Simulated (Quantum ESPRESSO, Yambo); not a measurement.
# A GW chain in Yambo: SnS2 (1T monolayer), part 2 of 2

How does a plane-wave GW calculation on SnS2 (1T monolayer) run from the first input to the gap?

Quantum ESPRESSO 7.5 and Yambo 5.3.0; PBE and many-body steps on it, plane waves. Known limits of the many-body steps: not at the basis limit; no spin-orbit coupling.

So far. Step 3 (Bands along the symmetry lines): The gap is 1.564 eV, −0.064 eV from the run before at this level. Step 4 (Empty states on the mesh, 6×6×1 mesh, 100 bands): On this mesh the gap is 1.563 eV.

## Step 5: Conversion and set-up

This step: Yambo 5.3.0; conversion and set-up on PBE, plane waves, norm-conserving pseudopotentials.

The states are converted to the many-body program's format and the q mesh is built.

Started as:

```bash
(cd o/x.save; p2y > p2y.log; mv SAVE ../..); yambo > setup.log
```

The program printed:

```text
 Yambo, version 5.3.0

 [02] CORE Variables Setup
 =========================

  [02.01] Unit cells
  ==================

  Cell kind             :  HCP
  Atoms in the cell     :  Sn  S
  number of Sn atoms    :  1
  number of S  atoms    :  2

  List of atomic masses
  Mass of Sn    :  118.7100
  Mass of S     :  32.06000

  List of atomic coordinates    : [cc]
  Sn1       :   0.00000   0.00000  14.17295  order 1
  S1       : -0.41306E-09   4.0422       16.970      order 2
  S2       :   3.50068   2.02112  11.37561  order 3

  Alat factors          :   7.00137   6.06336  28.34589 [a.u.]
  Direct lattice volume :   1203.34    [a.u.]
  Direct lattice vectors:  A[ 1 ]  A[ 2 ]  A[ 3 ]
   A[ 1 ]:   1.0000      0.31166E-10   0.0000      [iru]
    7.0014      0.18897E-09   0.0000      [cc]
   A[ 2 ]: -0.500000  1.000000  0.000000  [iru]
  -3.500685  6.063364  0.000000  [cc]
   A[ 3 ]:  0.000000  0.000000  1.000000  [iru]
    0.00000   0.00000  28.34589  [cc]

  Recip. lattice volume :  0.206136 [a.u.]
  Recip. lattice vectors:  B[ 1 ]  B[ 2 ]  B[ 3 ]
   B[ 1 ]:  1.000000  0.500000  0.000000  [iku]
   0.897422  0.518127 -0.000000  [cc]
   B[ 2 ]: -0.31166E-10   1.0000       0.0000      [iku]
  -0.27969E-10   1.0363       0.0000      [cc]
   B[ 3 ]:  0.000000  0.000000  1.000000  [iku]
   0.000000 -0.000000  0.221661  [cc]

  [02.02] Symmetries
  ==================

  Inversion symmetry    : yes
  Spatial inversion     : yes
  Inversion index       :   7
  K-space Time-reversal : no
  Magnetic symmetries   : no
  Group table correct   : yes
  Symmetries units      :  [cc]

   [S  1]:   1.0000     -0.23836E-26   0.0000      0.69680E-16   1.0000       0.0000       0.0000       0.0000       1.0000
   [S  2]:   1.0000      0.53982E-10   0.0000      0.31167E-10  -1.0000       0.0000       0.0000       0.0000      -1.0000
   [S  3]: -0.500000  0.866025  0.000000 -0.866025 -0.500000  0.000000  0.000000  0.000000  1.000000
[...]
[S 11]:  0.500000  0.866025  0.000000  0.866025 -0.500000  0.000000  0.000000  0.000000  1.000000
   [S 12]:  0.500000 -0.866025  0.000000 -0.866025 -0.500000  0.000000  0.000000  0.000000  1.000000

  [02.03] Reciprocal space
  ========================

  nG shells         :   5603
  nG charge         :  125187
  nG WFs            :  18625
  nC WFs            :  15646
  G-vecs. in first 80 shells:  [ Number ]
     1    3    5    7    9   15   27   29   41
    53   55   67   79   81   93   95  101  113
   125  137  149  151  163  175  181  193  205
[...]
787   811   823   835   847   871   873   885
  ...
  Shell energy in first 80 shells:  [ mHa ]
[...]
4583.32      4604.33      4642.78      4688.71      4815.10      4832.20      4856.77      4930.47      4962.15
    5053.30      5120.23      5148.36      5225.27      5330.66      5352.01      5446.37      5527.54      5685.27
[...]
K/Q-points units:
  rlu = crystal or reduced units; cc = cartesian coordinates; iku = interal k-units

  K [1]          [rlu]:  0.000000  0.000000  0.000000
         WF components:  15641
  K [2]          [rlu]:  0.20630E-26  0.16667       0.0000
         WF components:  15646
  K [3]          [rlu]:  0.84079E-27  0.33333       0.0000
         WF components:  15634
  K [4]          [rlu]: -0.21499E-26 -0.50000       0.0000
         WF components:  15632
  K [5]          [rlu]:  0.166667  0.166667  0.000000
         WF components:  15636
  K [6]          [rlu]:  0.166667  0.333333  0.000000
         WF components:  15646
  K [7]          [rlu]:  0.333333  0.333333  0.000000
         WF components:  15642

  [02.05] Energies & Occupations
  ==============================

  [X] === General ===
  [X] Electronic Temperature                        :  0.000000  0.000000 [eV K]
  [X] Bosonic    Temperature                        :  0.000000  0.000000 [eV K]
  [X] Finite Temperature mode                       : no
  [X] El. density                                   :  0.19067E+24 [cm-3]
  [X] Fermi Level                                   : -1.472908 [eV]

  [X] === Gaps and Widths ===
  [X] Conduction Band Min                           :  1.563148 [eV]
  [X] Valence Band Max                              :  0.000000 [eV]
  [X] Filled Bands                                  :  17
  [X] Empty Bands                                   :   18  100
  [X] Direct Gap                                    :  1.797267 [eV]
  [X] Direct Gap localized at k                     :   4
  [X] Indirect Gap                                  :  1.563148 [eV]
  [X] Indirect Gap between kpts                     :   2   4
  [X] Last valence band width                       :  0.560806 [eV]
  [X] 1st conduction band width                     :  1.274000 [eV]

  E @ K [1]:  [eV]
  -128.7679  -84.5429  -84.5429  -84.5401  -20.7563  -20.7563  -20.7233  -20.7001
[...]
occ @ K [1]
[...]
E @ K [2]:  [eV]
[...]
occ @ K [2]
[...]
E @ K [3]:  [eV]
[...]
occ @ K [3]
[...]
E @ K [4]:  [eV]
[...]
occ @ K [4]
[...]
E @ K [5]:  [eV]
[...]
occ @ K [5]
[...]
E @ K [6]:  [eV]
[...]
occ @ K [6]
[...]
E @ K [7]:  [eV]
[...]
occ @ K [7]
[...]
0.000000  0.000000  0.000000  0.000000  0.000000  0.000000  0.000000  0.000000
   0.000000  0.000000  0.000000  0.000000  0.000000  0.000000  0.000000  0.000000

 [03] Transferred momenta grid and indexing
 ==========================================

 IBZ Q-points                                      :   7
 BZ  Q-points                                      :   36

 K/Q-points units:
 rlu = crystal or reduced units; cc = cartesian coordinates; iku = interal k-units

 Q [1]          [rlu]:  0.000000  0.000000  0.000000
 Q [2]          [rlu]:  0.13410E-16  0.16667       0.0000
 Q [3]          [rlu]:  0.26820E-16  0.33333       0.0000
 Q [4]          [rlu]: -0.40230E-16 -0.50000       0.0000
 Q [5]          [rlu]:  0.166667  0.166667  0.000000
 Q [6]          [rlu]:  0.166667  0.333333  0.000000
 Q [7]          [rlu]:  0.333333  0.333333  0.000000

  [03.01] X indexes
  =================

   [03.01.01] Sigma indexes
   ========================

 [06] Game Over & Game summary
```

## Step 6: Screening and self-energy, 6×6×1 mesh, 100 bands, screening to 108.8 eV

G0W0 replaces the xc potential by the self-energy, built once from these orbitals. Only a window of levels is corrected, while the sums run over the empty bands that the input names.

This step: G0W0 on PBE, plane waves, norm-conserving pseudopotentials.

The input, gw1.in:

```
HF_and_locXC
gw0
dyson
ppa
em1d
rim_cut
rim_w
RandQpts= 3000000
RandGvec= 100 RL
CUTGeo= "slab z"
RandGvecW= 9 RL
EXXRLvcs= 84 Ry
VXCRLvcs= 336 Ry
Chimod= "HARTREE"
% BndsRnXp
 1 | 100 |
%
NGsBlkXp= 8 Ry
% LongDrXp
 1 | 1 | 0 |
%
% GbndRnge
 1 | 100 |
%
DysSolver= "n"
ExtendOut
PPAPntXp= 27.21138 eV
% QPkrange
 1 | 7 | 10 | 22 |
%
```

Started as:

```bash
OMP_NUM_THREADS=1 mpirun -n 4 yambo -F gw1.in -J gw1 -C gw1 > gw1.log
```

The program printed:

```text
 Yambo, version 5.3.0

 [02] CORE Variables Setup
 =========================

  [... cell, symmetries and grids as in the set-up ...]

  [02.05] Energies & Occupations
  ==============================

  [X] === General ===
  [X] Electronic Temperature                        :  0.000000  0.000000 [eV K]
  [X] Bosonic    Temperature                        :  0.000000  0.000000 [eV K]
  [X] Finite Temperature mode                       : no
  [X] El. density                                   :  0.19067E+24 [cm-3]
  [X] Fermi Level                                   : -1.472908 [eV]

  [X] === Gaps and Widths ===
  [X] Conduction Band Min                           :  1.563148 [eV]
  [X] Valence Band Max                              :  0.000000 [eV]
  [X] Filled Bands                                  :  17
  [X] Empty Bands                                   :   18  100
  [X] Direct Gap                                    :  1.797267 [eV]
  [X] Direct Gap localized at k                     :   4
  [X] Indirect Gap                                  :  1.563148 [eV]
  [X] Indirect Gap between kpts                     :   2   4
  [X] Last valence band width                       :  0.560806 [eV]
  [X] 1st conduction band width                     :  1.274000 [eV]

 [03] Transferred momenta grid and indexing
 ==========================================

 IBZ Q-points                                      :   7
 BZ  Q-points                                      :   36

 K/Q-points units:
 rlu = crystal or reduced units; cc = cartesian coordinates; iku = interal k-units

 Q [1]          [rlu]:  0.000000  0.000000  0.000000
 Q [2]          [rlu]:  0.13410E-16  0.16667       0.0000
 Q [3]          [rlu]:  0.26820E-16  0.33333       0.0000
 Q [4]          [rlu]: -0.40230E-16 -0.50000       0.0000
 Q [5]          [rlu]:  0.166667  0.166667  0.000000
 Q [6]          [rlu]:  0.166667  0.333333  0.000000
 Q [7]          [rlu]:  0.333333  0.333333  0.000000

 [04] Coloumb potential Random Integration (RIM)
 ===============================================

 Performing RIM of v_slab

  [04.01] RIM initialization
  ==========================

  * Diagonal components only detected *

  8 x (sBL volume)        :  0.045808 [a.u.]
  sBZ random points       :  3000000
  Points outside the sBZ  :  24000829
  RL volume               :  0.206136 [a.u.]
  Integrated volume       :  0.206128 [a.u.]

  [04.02] RIM integrals
  =====================

  Gamma point sphere radius             :  0.040553 [a.u.]
  Points outside the sphere             :  2398884
  [Int_sBZ(q=0) 1/q^2]*(Vol_sBZ)^(-1/3) =:  7.515217
                                 should be <:  7.795600

  Summary of Coulomb integrals for non-metallic bands |Q|[au] RIM/Bare

  Q [1] 0.100000E-4 0.964033 * Q [2] 0.172709 1.010439
  Q [5] 0.299141 1.028269 * Q [3] 0.345418 1.025741
  Q [6] 0.456945 1.018321 * Q [4] 0.518127 1.014873
  Q [7] 0.598282 1.011508
  Non-periodic chartesian directions : none
  Optical renormalization            :  28.34589 [au]
  Polarizability dimension           : length

 [05] Coloumb potential CutOffslab
 =================================

 Cut directionsZ
 Slab Cutoff:Z
 Symmetry test passed : yes

 [06] Dipoles
 ============

  [06.01] Setup: observables and procedures
  =========================================

  [WARNING] [x,Vnl] slows the Dipoles computation. To neglect it rename the ns.kb_pp file

 [07] Dynamic Dielectric Matrix (PPA)
 ====================================

 [WR./gw1//ndb.pp]---------------------------------------------------------------
  Brillouin Zone Q/K grids (IBZ/BZ)                :    7   36    7   36
  RL vectors                                       :  18639 [WF]
  Coulomb cutoff potential                         : slab z
  Electronic Temperature                           :  0.000000 [K]
  Bosonic    Temperature                           :  0.000000 [K]
  PPA    diel. fun.  energies                      : Perdew, Burke & Ernzerhof(X)+Perdew, Burke & Ernzerhof(C)
  wavefunctions                                    : Perdew, Burke & Ernzerhof(X)+Perdew, Burke & Ernzerhof(C)
  Global Gauge                                     : length
  X matrix size                                    :   475
  X band range                                     :    1  100
  X e/h energy range                               : -1.000000 -1.000000 [eV]
  X Time ordering                                  : R
  X Hxc Kernel                                     : HARTREE
  X Drude frequency                                :  0.000000  0.000000
  X poles                                          :  100.0000 [o/o]
  RL vectors in the sum                            :  18639
  [r,Vnl] included                                 : yes
  Field direction                                  :  0.707107E-5  0.707107E-5   0.00000
  BZ energy Double Grid                            : no
  BZ energy DbGd points                            : 0
  BZ Q point size factor                           : -1.000000
  X Optical Averaged directions                    : none

 [08] Local Exchange-Correlation + Non-Local Fock
 ================================================

 [VXC] Plane waves :  125187
 [EXS] Plane waves :  15665

 QP @ state[ 1 ] K range:   1   7
 QP @ state[ 1 ] b range:  10  22

 [xc] Functional : Perdew, Burke & Ernzerhof(X)+Perdew, Burke & Ernzerhof(C)
 [xc] LIBXC used to calculate xc functional
  PP Number of Atomic Species                      :  2
  NLCC RL compoments                               :  125187
  PP Number of Atomic Species                      :  2
  NLCC RL compoments                               :  125187

 [xc] E_xc :  -22.34428 [Ha]
      E_xc :  -44.68856 [Ry]

  Local XC kind (lXC) : Perdew, Burke & Ernzerhof(X)+Perdew, Burke & Ernzerhof(C)
  Non-Local XC kind (nlXC) : Hartree-Fock

  Corrections @ K [1] :  [eV]
 <10|nlXC|10> = -21.06334 -0.16121E-16 <10|lXC|10> = -13.01482 -0.94408E-16
 <11|nlXC|11> = -21.20788 -0.22524E-16 <11|lXC|11> = -13.50237 -0.29503E-17
 <12|nlXC|12> = -17.16181 -0.27083E-17 <12|lXC|12> = -12.91566  0.44441E-29
 <13|nlXC|13> = -15.54416  0.20321E-16 <13|lXC|13> = -12.20248  0.28183E-30
 <14|nlXC|14> = -16.03819  0.40791E-18 <14|lXC|14> = -13.33300 -0.18882E-15
 <15|nlXC|15> = -16.03818 -0.32380E-17 <15|lXC|15> = -13.33299  0.37763E-15
 <16|nlXC|16> = -16.03824 -0.23053E-17 <16|lXC|16> = -13.56242  0.56645E-15
 <17|nlXC|17> = -16.03823  0.55841E-17 <17|lXC|17> = -13.56241 -0.39632E-29
 <18|nlXC|18> = -9.232948 -0.52384E-17 <18|lXC|18> = -12.72254 -0.23602E-16
 <19|nlXC|19> = -6.687443 -0.18713E-17 <19|lXC|19> = -10.93137 -0.18882E-15
[...]
Corrections @ K [2] :  [eV]
[...]
Corrections @ K [3] :  [eV]
[...]
Corrections @ K [4] :  [eV]
[...]
Corrections @ K [5] :  [eV]
[...]
Corrections @ K [6] :  [eV]
[...]
Corrections @ K [7] :  [eV]
[...]
<18|nlXC|18> = -9.288349  0.82323E-18 <18|lXC|18> = -13.14785  0.94408E-16
 <19|nlXC|19> = -6.438557 -0.17008E-17 <19|lXC|19> = -11.19902  0.23602E-16
 <20|nlXC|20> = -6.438555  0.56443E-19 <20|lXC|20> = -11.19902  0.94408E-16
 <21|nlXC|21> = -7.100564 -0.43304E-18 <21|lXC|21> = -12.72636  0.29480E-28
 <22|nlXC|22> = -4.225951 -0.95528E-18 <22|lXC|22> = -8.921585  0.47204E-16

  [08.01] Hartree-Fock occupations report
  =======================================

  [Hartree-Fock] === General ===
  [Hartree-Fock] Electronic Temperature             :  0.000000  0.000000 [eV K]
  [Hartree-Fock] Bosonic    Temperature             :  0.000000  0.000000 [eV K]
  [Hartree-Fock] Finite Temperature mode            : no
  [Hartree-Fock] El. density                        :  0.19067E+24 [cm-3]
  [Hartree-Fock] Fermi Level                        : -1.472908 [eV]

  [Hartree-Fock] === Gaps and Widths ===
  [Hartree-Fock] Conduction Band Min                :  4.971075 [eV]
  [Hartree-Fock] Valence Band Max                   : -2.493056 [eV]
  [Hartree-Fock] Filled Bands                       :  17
  [Hartree-Fock] Empty Bands                        :   18  100
  [Hartree-Fock] Direct Gap                         :  7.855063 [eV]
  [Hartree-Fock] Direct Gap localized at k          :   4
  [Hartree-Fock] Indirect Gap                       :  7.464131 [eV]
  [Hartree-Fock] Indirect Gap between kpts          :   2   4
  [Hartree-Fock] Last valence band width            :  1.125986 [eV]
  [Hartree-Fock] 1st conduction band width          :  1.698684 [eV]

 [09] Dyson equation: Newton solver
 ==================================

  [09.01] RIM-W interpolation
  ===========================

  [WARNING] RIM-W works only for 2D semiconductors with slab cutoff
  Found compatible q grid: 2D
  q_min[ 1 ]:  0.16667      0.16015E-11   0.0000     [rlu]
   0.166667  0.083333  0.000000 [iku]
  q_min[ 2 ]:  0.43907E-11  0.16667       0.0000     [rlu]
  -0.80364E-12  0.16667       0.0000     [iku]
  G-vectors :   9
  G-vectors loaded:   63
  Number of interpolated frequencies:  2

  Evaluating coefficients q = 0
  Evaluating coefficients q = 0

  [09.02] RIM-W integrals
  =======================

  8 x (sBL volume)        :  0.045808 [a.u.]
  sBZ random points       :  3000000
  Points outside the sBZ  :  24000829
  RL volume               :  0.206136 [a.u.]
  Integrated volume       :  0.206128 [a.u.]

  [09.03] RIM integrals
  =====================

  Comparison between head Wc = W - v averages: < Wc > [au] RIM-W/RIM

   < -Wc [Q = 1] > 0.287012E-1 0.269432E-4 * < -Wc [Q = 2] > 0.005041 0.004863
   < -Wc [Q = 3] > 0.958108E-3 0.940380E-3 * < -Wc [Q = 4] > 0.330958E-3 0.327312E-3
   < -Wc [Q = 5] > 0.001386 0.001358 * < -Wc [Q = 6] > 0.469721E-3 0.464971E-3
   < -Wc [Q = 7] > 0.228821E-3 0.227647E-3

  Comparison between head Wc = W - v averages: < Wc > [au] RIM-W/RIM

   < -Wc [G = 1,G`=0] > 0.287012E-1 0.269432E-4 * < -Wc [G = 2,G`=0] >-0.001883 0.000000
   < -Wc [G = 3,G`=0] >-0.001883 0.000000 * < -Wc [G = 4,G`=0] > 0.746124E-5  0.00000
   < -Wc [G = 5,G`=0] > 0.747896E-5  0.00000 * < -Wc [G = 6,G`=0] > 0.135948E-3  0.00000
   < -Wc [G = 7,G`=0] > 0.135928E-3  0.00000 * < -Wc [G = 8,G`=0] >-0.291925E-4  0.00000
   < -Wc [G = 9,G`=0] >-0.291909E-4  0.00000

 [10] G0W0 (W PPA)
 =================

 [  GW  ] Bands range     :    1  100
 [GW/PPA] G damping       :  0.100000 [eV]

 QP @ state[ 1 ] K range:   1   7
 QP @ state[ 1 ] b range:  10  22

  Sc/G bands                                       :    1  100
  Sc/G damping                                     :  0.100000 ev
  Sc bands terminator                              : no
  Sx RL components                                 :  15665

  QP @ state[ 1 ] K range                          :   1   7
  QP @ state[ 1 ] b range                          :  10  22
  GF energies kind                                 : Perdew, Burke & Ernzerhof(X)+Perdew, Burke & Ernzerhof(C)
  GF WF`s kind                                     : Perdew, Burke & Ernzerhof(X)+Perdew, Burke & Ernzerhof(C)
  Xs energies kind                                 : Perdew, Burke & Ernzerhof(X)+Perdew, Burke & Ernzerhof(C)
  Xs WF`s kind                                     : Perdew, Burke & Ernzerhof(X)+Perdew, Burke & Ernzerhof(C)

 [14] Game Over & Game summary
```

This step gave:

```yaml
g0w0_gap_on_the_mesh: 3.117 eV
starting_gap_on_the_mesh: 1.563 eV
k_of_the_valence_top: 0, 0.1667, 0
k_of_the_conduction_bottom: 0, -0.5, 0
least_direct_g0w0_gap_on_the_computed_points: 3.400 eV
z_at_the_valence_top: 0.7560
z_at_the_conduction_bottom: 0.7826
```

The gap on the mesh goes from 1.56 eV to 3.12 eV, a correction of +1.55 eV. The start differs from the 1.63 eV found before because the two sample other k points.

Limits: finite bands, cutoff and mesh; no spin-orbit coupling. v1 is the top filled band, c1 the lowest empty one. Levels before and after the correction, in eV, zero at the valence-band top of each column:

|  | conduction bottom | valence top |
| --- | --- | --- |
| Kohn-Sham | 1.56 | 0.00 |
| G0W0 | 3.12 | 0.00 |

|  | level | energy (eV) |
| --- | --- | --- |
| Kohn-Sham | (0 0.167 0) v3 | -1.018 |
| Kohn-Sham | (0 0.167 0) v2 | -0.613 |
| Kohn-Sham | (0 0.167 0) v1 | 0.000 |
| Kohn-Sham | (0 0.167 0) c1 | 2.837 |
| Kohn-Sham | (0 0.167 0) c2 | 4.634 |
| Kohn-Sham | (0 0.167 0) c3 | 5.608 |
| Kohn-Sham | (0 -0.5 0) v3 | -1.901 |
| Kohn-Sham | (0 -0.5 0) v2 | -0.429 |
| Kohn-Sham | (0 -0.5 0) v1 | -0.234 |
| Kohn-Sham | (0 -0.5 0) c1 | 1.563 |
| Kohn-Sham | (0 -0.5 0) c2 | 4.796 |
| Kohn-Sham | (0 -0.5 0) c3 | 6.413 |
| G0W0 | (0 0.167 0) v3 | -1.112 |
| G0W0 | (0 0.167 0) v2 | -0.844 |
| G0W0 | (0 0.167 0) v1 | 0.000 |
| G0W0 | (0 0.167 0) c1 | 4.515 |
| G0W0 | (0 0.167 0) c2 | 6.137 |
| G0W0 | (0 0.167 0) c3 | 7.165 |
| G0W0 | (0 -0.5 0) v3 | -2.115 |
| G0W0 | (0 -0.5 0) v2 | -0.613 |
| G0W0 | (0 -0.5 0) v1 | -0.283 |
| G0W0 | (0 -0.5 0) c1 | 3.117 |
| G0W0 | (0 -0.5 0) c2 | 6.277 |
| G0W0 | (0 -0.5 0) c3 | 7.897 |

## Step 7: Where the time went

Times are wall times on the hardware named with each run, good to a factor of about two.

| step | time | memory (GiB) |
| --- | --- | --- |
| ground state | 29 s | 0.63 |
| bands along the symmetry lines | 18 s | 0.48 |
| empty states on the mesh | 42 s | 0.89 |

## Step 8: Outcome

| Property | Result |
| --- | --- |
| PBE gap | 1.56 eV, indirect |
| G0W0 gap on the mesh | 3.12 eV |
| GW settings | 6×6×1 mesh, 100 bands, screening to 108.8 eV, Godby-Needs plasmon pole |
| known limits | not at the basis limit; no spin-orbit coupling |

G0W0 moves the gap on the mesh from 1.56 eV to 3.12 eV (+1.55 eV), with Z of 0.76 and 0.78 at the edges. The dearest step here is «screening and self-energy». Bands and cutoff are finite, so the gap is not at the basis limit. The miss can reach some tenths of an eV and take either sign; the mesh is an error of its own. The many-body steps are scalar-relativistic: spin-orbit coupling is not in them.

[Paths, hosts, dates, memory and timing lines, banners, echoed tables and standing remarks are left out of the program output.]

[Logs are printed without paths, hosts, clocks, repeated set-up lines and the standing remarks that a program may print on its own settings, such as how far it seeks lower states.]

[Runs of the session that timed out or met a known fault of the program may be left out.]

[Hosts, paths, dates, database ids (printed as entryN), source tags and the programs' standing remarks are cut or masked in the printed files.]
